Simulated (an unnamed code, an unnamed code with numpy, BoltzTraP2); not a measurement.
# CsH (invented, NiAs type): Seebeck coefficient, 900 K against p-type doping, fitted and tested on a withheld row

System: CsH (invented, NiAs type), 2 Cs and 2 H in the cell, space group P6_3/mmc. Cell as run: a = 4.284, b = 4.284, c = 7.686 Å, angles 90.0, 90.0, 120.0°, 4 atoms. From the study “CsH (invented, NiAs type): band edges, effective masses and transport”.

Method: DFT PBEsol, scalar-relativistic, plane waves, PAW (unnamed code). Settings shared by all rows: cutoff 420 eV. Semilocal functionals usually give gaps that are too small, and light masses that are too light along with them. Spin–orbit coupling is left out, which can shift and split bands of the heavier elements. The structure was built on a prototype and is not known to exist; its stability against other structures was not tested.

Boltzmann transport in rigid bands with a constant relaxation time, without phonon drag. Mean of the diagonal.

Results; the value marked ? is withheld:

```csv
p-type doping (cm⁻³),"Seebeck coefficient, 900 K (μV/K)"
1.000e17,895.6
1.000e18,697.4
3.000e18,602.8
1.000e19,499.4
3.000e19,405.6
1.000e20,304.9
3.000e20,?
1.000e21,136.6
```

**Question.** What Seebeck coefficient, 900 K should the row at p-type doping = 3.000e20 cm⁻³ hold? Fit a suitable law to the other rows.

**Law.** For a non-degenerate semiconductor the Seebeck coefficient moves by (k/e) ln 10 = 198 μV/K for each decade of carriers, a straight line in log10 n. Only rows with |S| over 200 μV/K (a picked bound, near the onset of degeneracy) and past any maximum of |S| are used. In symbols, S = c0 + c1 log10 n, with Seebeck coefficient, 900 K in μV/K.

**Fit.** Least squares on 6 rows: the means are 18.659 for log10 n and 567.617 for the value; the sums about the means are Sxx = 5.80337 and Sxy = -1144.15. So c1 = Sxy/Sxx = -197.153 and c0 = 567.617 − c1 × 18.659 = 4246.29.

```csv
p-type doping (cm⁻³),log10 n,computed,fit,computed − fit
1.000e17,17,895.6,894.69,0.91
1.000e18,18,697.4,697.54,-0.14
3.000e18,18.477,602.8,603.49,-0.69
1.000e19,19,499.4,500.38,-0.98
3.000e19,19.477,405.6,406.34,-0.74
1.000e20,20,304.9,303.23,1.67
```

The slope is -197 μV/K a decade, 99 % of the non-degenerate 198.

**Prediction.** At p-type doping = 3.000e20 cm⁻³, log10 n = 20.477, so the law predicts 209.19 μV/K. The computed value is 218.3 μV/K, 9.11 above the prediction (4.4 % of it). The row lies beyond the fitted rows, so this is an extrapolation. The miss is 9.4 times the rms residual of the fit, 0.97.

So the prediction fails: the law follows the fitted rows but not this one.

Measured cost of this study's runs, whether or not they are used above (unnamed code, PBEsol, CsH, 4 atoms, cutoff 420 eV), all on 2 threads of Arm Neoverse V2, shared host:

| run | k-mesh | dense mesh | runs | wall time |
| --- | --- | --- | --- | --- |
| SCF | 6×6×4 | – | 1 | 1.4 s |
| cell relaxation | 9×9×4 | – | 2 | 4.3 to 14 s each |
| SCF, dense-mesh levels and bands, from a saved state | 9×9×4 | 18×18×8 | 1 | 10 s |
| SCF and states at listed k-points, from a saved state | 9×9×4 | – | 1 | 12 s |

[Launcher and loader lines and one remark on files are left out of these logs.]

[Logs are printed without paths, hosts, clocks, repeated set-up lines and the standing remarks that a program may print on its own settings, such as how far it seeks lower states.]

[Hosts, paths, dates, database ids (printed as entryN), source tags and the programs' standing remarks are cut or masked in the printed files.]
